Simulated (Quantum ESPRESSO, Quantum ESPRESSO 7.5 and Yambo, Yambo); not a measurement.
# AlN (honeycomb monolayer): a self-consistent loop beyond G0W0, cycle by cycle

Aim: iterate the self-energy on AlN (honeycomb monolayer) and follow the gap from cycle to cycle.

Main program and level: Quantum ESPRESSO 7.5 and Yambo 5.3.0; PBE and many-body steps on it, plane waves.

### 1. Set-up

The cell holds 2 atoms: 1 Al and 1 N. Cell: a = 3.127 Å, b = 3.127 Å, c = 14.000 Å, α = 90.0°, β = 90.0°, γ = 120.0°. Vacuum lies along c.

Coordinates:

```cif
data_structure
_symmetry_space_group_name_H-M 'P 1'
_symmetry_Int_Tables_number 1
_cell_length_a 3.1274
_cell_length_b 3.1274
_cell_length_c 14.0000
_cell_angle_alpha 90.000
_cell_angle_beta 90.000
_cell_angle_gamma 120.000
_cell_volume 118.58
loop_
_atom_site_label
_atom_site_type_symbol
_atom_site_fract_x
_atom_site_fract_y
_atom_site_fract_z
_atom_site_occupancy
Al1 Al 0.33333 0.66667 0.50000 1
N2 N 0.66667 0.33333 0.50000 1
```

The structure was relaxed with PBE. The runs that relaxed it are not among those shown.

### 2. Empty states on the mesh, 9×9×1 mesh, 59 bands

This step: Quantum ESPRESSO 7.5; DFT, PBE, plane waves, norm-conserving pseudopotentials.

The sums over transitions need many empty states on a uniform mesh; this step solves for them.

Contents of pw.in:

```
&control
  calculation = 'nscf'
  prefix = 'x'
  outdir = 'o'
  pseudo_dir = 'pseudo'
/
&system
  ibrav = 0
  nat = 2
  ntyp = 2
  ecutwfc = 72.0
  nbnd = 59
  force_symmorphic = .true.
/
&electrons
  conv_thr = 1e-9
  electron_maxstep = 80
  diago_full_acc = .true.
  diago_thr_init = 5e-6
/
ATOMIC_SPECIES
  Al 26.982 Al.upf
  N 14.007 N.upf
CELL_PARAMETERS angstrom
  3.1273653007 -0.0000000002 0.0000000000
  -1.5636826502 2.7083777974 0.0000000000
  0.0000000000 0.0000000000 14.0000000000
ATOMIC_POSITIONS crystal
  Al 0.3333333333 0.6666666667 0.5000000000
  N 0.6666666667 0.3333333333 0.5000000000
K_POINTS automatic
  9 9 1 0 0 0
```

Run with:

```console
> OMP_NUM_THREADS=1 mpirun -n 4 pw.x -nk 4 -in pw.in > pw.out
```

What it wrote:

```text
Program PWSCF v.7.5 starts

     This program is part of the open-source Quantum ESPRESSO suite
     for quantum simulation of materials; please cite
         "P. Giannozzi et al., J. Phys.:Condens. Matter 21 395502 (2009);
         "P. Giannozzi et al., J. Phys.:Condens. Matter 29 465901 (2017);
         "P. Giannozzi et al., J. Chem. Phys. 152 154105 (2020);
     in publications or presentations arising from this work. More details at

     Atomic positions and unit cell read from directory:
     o/x.save/

     Message from routine setup:
[...]
29.2581  29.3329  29.4145

          k = 0.0000 0.2566 0.0000 (  8226 PWs)   bands (ev):

[...]
25.5373  25.7559  27.1032  27.3202  27.4592  27.4943  27.4992  27.6545
    28.4730  28.6548  28.6947  28.8358  29.2462  29.2783  29.7437  30.6141
    31.1383  31.7160  31.7652

          k = 0.0000 0.3849 0.0000 (  8248 PWs)   bands (ev):

     [... further k-points ...]

     highest occupied, lowest unoccupied level (ev):    -3.1324   -0.2263

     XML data file, pseudopotentials, collected wavefunctions

=------------------------------------------------------------------------------=
   JOB DONE.
=------------------------------------------------------------------------------=
```

Elapsed: 10 s, on 4 MPI ranks of Arm Neoverse V1, shared host; peak memory 0.4 GiB.

Numbers from this step:

| Item | Value |
| --- | --- |
| gap | 2.906 eV |
| k of the valence top | 0.3333, 0.3333, 0 |
| k of the conduction bottom | 0, 0, 0 |
| least direct gap | 3.616 eV |
| k points computed | 12 |
| lowest point of the top converged band, above the valence top | 32.55 eV |

On this mesh the gap is 2.906 eV.

The density comes from a self-consistent run that is not shown.

### 3. Conversion and set-up

This step: Yambo 5.3.0; conversion and set-up on PBE, plane waves, norm-conserving pseudopotentials.

The states are converted to the many-body program's format and the q mesh is built.

Run with:

```console
> (cd o/x.save; p2y > p2y.log; mv SAVE ../..); yambo > setup.log
```

What it wrote:

```text
 Yambo, version 5.3.0

 [02] CORE Variables Setup
 =========================

  [02.01] Unit cells
  ==================

  Cell kind             :  HCP
  Atoms in the cell     :  Al  N
  number of Al atoms    :  1
  number of N  atoms    :  1

  List of atomic masses
  Mass of Al    :  26.98200
  Mass of N     :  14.00700

  List of atomic coordinates    : [cc]
  Al1       : -0.10652E-09   3.4121       13.228      order 1
  N1       :   2.95493   1.70603  13.22808  order 2

  Alat factors          :   5.90986   5.11809  26.45617 [a.u.]
  Direct lattice volume :  800.2257 [a.u.]
[...]
K/Q-points units:
 rlu = crystal or reduced units; cc = cartesian coordinates; iku = interal k-units

 Q [ 1]         [rlu]:  0.000000  0.000000  0.000000
 Q [ 2]         [rlu]:  0.63752E-17  0.11111       0.0000
 Q [ 3]         [rlu]:  0.12750E-16  0.22222       0.0000
[...]
Q [ 8]         [rlu]:  0.111111  0.333333  0.000000
 Q [ 9]         [rlu]:  0.111111  0.444444  0.000000
 Q [10]         [rlu]:  0.222222  0.222222  0.000000
 Q [11]         [rlu]:  0.222222  0.333333  0.000000
 Q [12]         [rlu]:  0.333333  0.333333  0.000000

  [03.01] X indexes
  =================

   [03.01.01] Sigma indexes
   ========================

 [06] Game Over & Game summary
```

### 4. G0W0

Now the one-shot GW correction: screening in the RPA, then the self-energy of the levels asked for.

This step: G0W0 on PBE, plane waves, norm-conserving pseudopotentials.

Contents of gw1.in:

```
HF_and_locXC
gw0
dyson
ppa
em1d
rim_cut
rim_w
RandQpts= 3000000
RandGvec= 100 RL
CUTGeo= "slab z"
RandGvecW= 9 RL
EXXRLvcs= 72 Ry
VXCRLvcs= 288 Ry
Chimod= "HARTREE"
% BndsRnXp
 1 | 59 |
%
NGsBlkXp= 8 Ry
% LongDrXp
 1 | 1 | 0 |
%
% GbndRnge
 1 | 59 |
%
DysSolver= "n"
ExtendOut
PPAPntXp= 27.21138 eV
% QPkrange
 1 | 12 | 2 | 8 |
%
```

Run with:

```console
> OMP_NUM_THREADS=1 mpirun -n 4 yambo -F gw1.in -J gw1 -C gw1 > gw1.log
```

What it wrote:

```text
 Yambo, version 5.3.0

 [02] CORE Variables Setup
 =========================

  [... cell, symmetries and grids as in the set-up ...]

  [02.05] Energies & Occupations
  ==============================

  [X] === General ===
  [X] Electronic Temperature                        :  0.000000  0.000000 [eV K]
  [X] Bosonic    Temperature                        :  0.000000  0.000000 [eV K]
  [X] Finite Temperature mode                       : no
  [X] El. density                                   :  0.67464E+23 [cm-3]
  [X] Fermi Level                                   : -3.132387 [eV]

  [X] === Gaps and Widths ===
  [X] Conduction Band Min                           :  2.906104 [eV]
  [X] Valence Band Max                              :  0.000000 [eV]
  [X] Filled Bands                                  :   4
  [X] Empty Bands                                   :    5   59
  [X] Direct Gap                                    :  3.616069 [eV]
  [X] Direct Gap localized at k                     :  1
  [X] Indirect Gap                                  :  2.906104 [eV]
  [X] Indirect Gap between kpts                     :  12   1
  [X] Last valence band width                       :  1.189183 [eV]
  [X] 1st conduction band width                     :  3.103940 [eV]

 [03] Transferred momenta grid and indexing
 ==========================================

 IBZ Q-points                                      :  12
 BZ  Q-points                                      :   81

 K/Q-points units:
 rlu = crystal or reduced units; cc = cartesian coordinates; iku = interal k-units

 Q [ 1]         [rlu]:  0.000000  0.000000  0.000000
 Q [ 2]         [rlu]:  0.63752E-17  0.11111       0.0000
 Q [ 3]         [rlu]:  0.12750E-16  0.22222       0.0000
 Q [ 4]         [rlu]:  0.19126E-16  0.33333       0.0000
 Q [ 5]         [rlu]:  0.25501E-16  0.44444       0.0000
 Q [ 6]         [rlu]:  0.111111  0.111111  0.000000
 Q [ 7]         [rlu]:  0.111111  0.222222  0.000000
 Q [ 8]         [rlu]:  0.111111  0.333333  0.000000
 Q [ 9]         [rlu]:  0.111111  0.444444  0.000000
 Q [10]         [rlu]:  0.222222  0.222222  0.000000
 Q [11]         [rlu]:  0.222222  0.333333  0.000000
 Q [12]         [rlu]:  0.333333  0.333333  0.000000

 [04] Coloumb potential Random Integration (RIM)
 ===============================================

 Performing RIM of v_slab

  [04.01] RIM initialization
  ==========================

  * Diagonal components only detected *

  8 x (sBL volume)        :  0.030615 [a.u.]
  sBZ random points       :  3000000
  Points outside the sBZ  :  24000829
  RL volume               :  0.309975 [a.u.]
  Integrated volume       :  0.309965 [a.u.]

  [04.02] RIM integrals
  =====================

  Gamma point sphere radius             :  0.032028 [a.u.]
  Points outside the sphere             :  2398884
  [Int_sBZ(q=0) 1/q^2]*(Vol_sBZ)^(-1/3) =:  7.268444
                                 should be <:  7.795600

  Summary of Coulomb integrals for non-metallic bands |Q|[au] RIM/Bare

  Q [1] 0.100000E-4 0.932378 * Q [2] 0.136405 0.909056
  Q [6] 0.236260 0.992058 * Q [3] 0.272809 1.002035
  Q [7] 0.360893 1.010014 * Q [4] 0.409214 1.010368
  Q [10] 0.472520 1.009377 * Q [8] 0.491814 1.009017
  Q [5] 0.545619 1.007894 * Q [11] 0.594574 1.006869
  Q [9] 0.625085 1.006330 * Q [12] 0.708779 1.005013
  Non-periodic chartesian directions : none
  Optical renormalization            :  26.45617 [au]
  Polarizability dimension           : length

 [05] Coloumb potential CutOffslab
 =================================

 Cut directionsZ
 Slab Cutoff:Z
 Symmetry test passed : yes

 [06] Dipoles
 ============

  [06.01] Setup: observables and procedures
  =========================================

 [07] Dynamic Dielectric Matrix (PPA)
 ====================================

 [WR./gw1//ndb.pp]---------------------------------------------------------------
  Brillouin Zone Q/K grids (IBZ/BZ)                :   12   81   12   81
  RL vectors                                       :  10391 [WF]
[...]
<5|nlXC|5> = -3.617377  0.69692E-18 <5|lXC|5> = -6.791516  0.94408E-16
 <6|nlXC|6> = -2.004466 -0.29646E-18 <6|lXC|6> = -4.026278 -0.87188E-26
 <7|nlXC|7> = -0.685114  0.21108E-18 <7|lXC|7> = -1.573557  0.11801E-16
[...]
Corrections @ K [2] :  [eV]
[...]
Corrections @ K [3] :  [eV]
[...]
Corrections @ K [4] :  [eV]
[...]
Corrections @ K [5] :  [eV]
[...]
[... 6 further k-points ...]
  Corrections @ K [12] :  [eV]
[...]
<6|nlXC|6> = -4.391575  0.34399E-18 <6|lXC|6> = -9.321174 -0.14161E-15
 <7|nlXC|7> = -2.093463 -0.65148E-18 <7|lXC|7> = -5.986544  0.85435E-28
 <8|nlXC|8> = -5.036296 -0.79021E-18 <8|lXC|8> = -10.02642 -0.47204E-16

  [08.01] Hartree-Fock occupations report
  =======================================

  [Hartree-Fock] === General ===
  [Hartree-Fock] Electronic Temperature             :  0.000000  0.000000 [eV K]
  [Hartree-Fock] Bosonic    Temperature             :  0.000000  0.000000 [eV K]
  [Hartree-Fock] Finite Temperature mode            : no
  [Hartree-Fock] El. density                        :  0.67464E+23 [cm-3]
  [Hartree-Fock] Fermi Level                        : -3.132387 [eV]

  [Hartree-Fock] === Gaps and Widths ===
  [Hartree-Fock] Conduction Band Min                :  6.080244 [eV]
  [Hartree-Fock] Valence Band Max                   : -3.897403 [eV]
  [Hartree-Fock] Filled Bands                       :   4
  [Hartree-Fock] Empty Bands                        :    5   59
  [Hartree-Fock] Direct Gap                         :  11.08743 [eV]
  [Hartree-Fock] Direct Gap localized at k          :  1
  [Hartree-Fock] Indirect Gap                       :  9.977647 [eV]
  [Hartree-Fock] Indirect Gap between kpts          :  12   1
  [Hartree-Fock] Last valence band width            :  1.608537 [eV]
  [Hartree-Fock] 1st conduction band width          :  4.120142 [eV]

 [09] Dyson equation: Newton solver
 ==================================

  [09.01] RIM-W interpolation
  ===========================

  [WARNING] RIM-W works only for 2D semiconductors with slab cutoff
  Found compatible q grid: 2D
  q_min[ 1 ]:  0.11111      0.24760E-11   0.0000     [rlu]
   0.111111  0.055556  0.000000 [iku]
  q_min[ 2 ]:  0.63752E-17  0.11111       0.0000     [rlu]
   0.82050E-11  0.11111       0.0000     [iku]
  G-vectors :   9
  G-vectors loaded:   61
  Number of interpolated frequencies:  2

  Evaluating coefficients q = 0
  Evaluating coefficients q = 0

  [09.02] RIM-W integrals
  =======================

  8 x (sBL volume)        :  0.030615 [a.u.]
  sBZ random points       :  3000000
  Points outside the sBZ  :  24000829
  RL volume               :  0.309975 [a.u.]
  Integrated volume       :  0.309965 [a.u.]

  [09.03] RIM integrals
  =====================

  Comparison between head Wc = W - v averages: < Wc > [au] RIM-W/RIM

   < -Wc [Q = 1] > 0.974291E-2 0.561966E-5 * < -Wc [Q = 2] > 0.002896 0.002809
   < -Wc [Q = 3] > 0.650252E-3 0.641156E-3 * < -Wc [Q = 4] > 0.233245E-3 0.230855E-3
   < -Wc [Q = 5] > 0.106770E-3 0.105975E-3 * < -Wc [Q = 6] > 0.914488E-3 0.900532E-3
   < -Wc [Q = 7] > 0.325420E-3 0.322071E-3 * < -Wc [Q = 8] > 0.143557E-3 0.142524E-3
   < -Wc [Q = 9] > 0.735499E-4 0.731529E-4 * < -Wc [Q = 10] > 0.161463E-3 0.160415E-3
   < -Wc [Q = 11] > 0.864179E-4 0.860469E-4 * < -Wc [Q = 12] > 0.530241E-4 0.528944E-4

  Comparison between head Wc = W - v averages: < Wc > [au] RIM-W/RIM

   < -Wc [G = 1,G`=0] > 0.974291E-2 0.561966E-5 * < -Wc [G = 2,G`=0] >-0.854501E-3  0.00000
   < -Wc [G = 3,G`=0] >-0.854501E-3  0.00000 * < -Wc [G = 4,G`=0] > 0.488883E-4  0.00000
   < -Wc [G = 5,G`=0] > 0.488883E-4  0.00000 * < -Wc [G = 6,G`=0] >-0.259065E-4  0.00000
   < -Wc [G = 7,G`=0] >-0.259065E-4  0.00000 * < -Wc [G = 8,G`=0] > 0.307077E-6  0.00000
   < -Wc [G = 9,G`=0] > 0.307077E-6  0.00000

 [10] G0W0 (W PPA)
 =================

 [  GW  ] Bands range     :    1   59
 [GW/PPA] G damping       :  0.100000 [eV]

 QP @ state[ 1 ] K range:   1  12
 QP @ state[ 1 ] b range:   2   8

  Sc/G bands                                       :    1   59
  Sc/G damping                                     :  0.100000 ev
  Sc bands terminator                              : no
  Sx RL components                                 :   8177

  QP @ state[ 1 ] K range                          :   1  12
  QP @ state[ 1 ] b range                          :   2   8
  GF energies kind                                 : Perdew, Burke & Ernzerhof(X)+Perdew, Burke & Ernzerhof(C)
  GF WF`s kind                                     : Perdew, Burke & Ernzerhof(X)+Perdew, Burke & Ernzerhof(C)
  Xs energies kind                                 : Perdew, Burke & Ernzerhof(X)+Perdew, Burke & Ernzerhof(C)
  Xs WF`s kind                                     : Perdew, Burke & Ernzerhof(X)+Perdew, Burke & Ernzerhof(C)

 [14] Game Over & Game summary
```

Numbers from this step:

```
G0W0 gap on the mesh                         : 5.040 eV
starting gap on the mesh                     : 2.906 eV
k of the valence top                         : 0.3333, 0.3333, 0
k of the conduction bottom                   : 0, 0, 0
least direct G0W0 gap on the computed points : 5.640 eV
Z at the valence top                         : 0.7908
Z at the conduction bottom                   : 0.8663
```

The gap on the mesh goes from 2.91 eV to 5.04 eV, a correction of +2.13 eV.

### 5. evGW0, cycle 1

This step: evGW0 on PBE, plane waves, norm-conserving pseudopotentials.

gw2.in, as its differences from gw1.in of step 4:

```diff
@@ -30 +30,2 @@
 %
+GfnQPdb= "E < ./gw1/ndb.QP"
```

Run with:

```console
> OMP_NUM_THREADS=1 mpirun -n 4 yambo -F gw2.in -J gw2,gw1_W -C gw2 > gw2.log
```

What it wrote:

```text
 Yambo, version 5.3.0

 [02] CORE Variables Setup
 =========================

  [... cell, symmetries and grids as in the set-up ...]

  [02.05] Energies & Occupations
  ==============================

  [X] === General ===
  [X] Electronic Temperature                        :  0.000000  0.000000 [eV K]
  [X] Bosonic    Temperature                        :  0.000000  0.000000 [eV K]
  [X] Finite Temperature mode                       : no
  [X] El. density                                   :  0.67464E+23 [cm-3]
  [X] Fermi Level                                   : -3.132387 [eV]

  [X] === Gaps and Widths ===
  [X] Conduction Band Min                           :  2.906104 [eV]
  [X] Valence Band Max                              :  0.000000 [eV]
  [X] Filled Bands                                  :   4
  [X] Empty Bands                                   :    5   59
  [X] Direct Gap                                    :  3.616069 [eV]
  [X] Direct Gap localized at k                     :  1
  [X] Indirect Gap                                  :  2.906104 [eV]
  [X] Indirect Gap between kpts                     :  12   1
  [X] Last valence band width                       :  1.189183 [eV]
  [X] 1st conduction band width                     :  3.103940 [eV]

 [03] Transferred momenta grid and indexing
 ==========================================

 IBZ Q-points                                      :  12
 BZ  Q-points                                      :   81

 K/Q-points units:
 rlu = crystal or reduced units; cc = cartesian coordinates; iku = interal k-units

 Q [ 1]         [rlu]:  0.000000  0.000000  0.000000
 Q [ 2]         [rlu]:  0.63752E-17  0.11111       0.0000
 Q [ 3]         [rlu]:  0.12750E-16  0.22222       0.0000
[...]
[G+QP] Empty Bands                                :    5   59
  [G+QP] Direct Gap                                 :  5.639774 [eV]
  [G+QP] Direct Gap localized at k                  :  1
  [G+QP] Indirect Gap                               :  5.039905 [eV]
  [G+QP] Indirect Gap between kpts                  :  12   1
  [G+QP] Last valence band width                    :  1.597176 [eV]
  [G+QP] 1st conduction band width                  :  3.251410 [eV]

  [coarse-grid] Minimum Bare Gap        [ev]:  2.906104
  [coarse-grid] Minimum Gap Correction  [ev]:  2.133801

  Eqp @ K [ 1]
  -15.38319  -2.93009  -0.59990  -0.59987   5.03991   6.86414   6.64490   8.88030
  Eqp @ K [ 2]
  -15.23622  -2.72638  -1.38992  -0.73086   5.50504   7.10371   6.93947   9.26822
  Eqp @ K [ 3]
  -14.83252  -2.94496  -2.13998  -1.03660   6.45234   7.76537   7.74511   9.66346
[...]
Eqp @ K [ 8]
  -14.00243  -4.85115  -1.95589  -0.74858   8.04278   8.55321  10.39330  10.47047
  Eqp @ K [ 9]
  -13.78587  -5.28865  -2.10175  -0.31836   7.66027   9.24450  10.95423  11.62148

 [08] Dipoles
 ============

  [08.01] Setup: observables and procedures
  =========================================

 [09] Dynamic Dielectric Matrix (PPA)
 ====================================

  Sc/G bands                                       :    1   59
  Sc/G damping                                     :  0.100000 ev
  Sc bands terminator                              : no
  Sx RL components                                 :   8177

  QP @ state[ 1 ] K range                          :   1  12
  QP @ state[ 1 ] b range                          :   2   8
  GF energies kind                                 : Perdew, Burke & Ernzerhof(X)+Perdew, Burke & Ernzerhof(C)+ E < ./gw1/ndb.QP + @E Fit
  GF WF`s kind                                     : Perdew, Burke & Ernzerhof(X)+Perdew, Burke & Ernzerhof(C)
  Xs energies kind                                 : Perdew, Burke & Ernzerhof(X)+Perdew, Burke & Ernzerhof(C)
  Xs WF`s kind                                     : Perdew, Burke & Ernzerhof(X)+Perdew, Burke & Ernzerhof(C)

 [16] Game Over & Game summary
```

Numbers from this step:

```yaml
quasiparticle_gap_on_the_mesh: 5.255 eV
gap_of_the_density_functional_on_the_mesh: 2.906 eV
k_of_the_valence_top: 0.3333, 0.3333, 0
k_of_the_conduction_bottom: 0, 0, 0
least_direct_quasiparticle_gap_on_the_computed_points: 5.858 eV
z_at_the_valence_top: 0.7974
z_at_the_conduction_bottom: 0.8886
```

Against G0W0 in Yambo (9×9×1 mesh, 59 bands, screening to 108.8 eV, Godby-Needs plasmon pole), the gap moves by +0.215 eV.

The program's own table gives 5.493 eV, which is too large where the input levels are shifted: this version takes Σc at the unshifted level E₀, yet steps from the shifted one. The value above is the Newton step from E₀, E₀ + Z(Σc + Σx − Vxc), rebuilt from the printed columns.

[end of part 1 of 2]

[Paths, hosts, dates, memory and timing lines, banners, echoed tables and standing remarks are left out of the program output.]

[Logs are printed without paths, hosts, clocks, repeated set-up lines and the standing remarks that a program may print on its own settings, such as how far it seeks lower states.]

[Runs of the session that timed out or met a known fault of the program may be left out.]

[Hosts, paths, dates, database ids (printed as entryN), source tags and the programs' standing remarks are cut or masked in the printed files.]
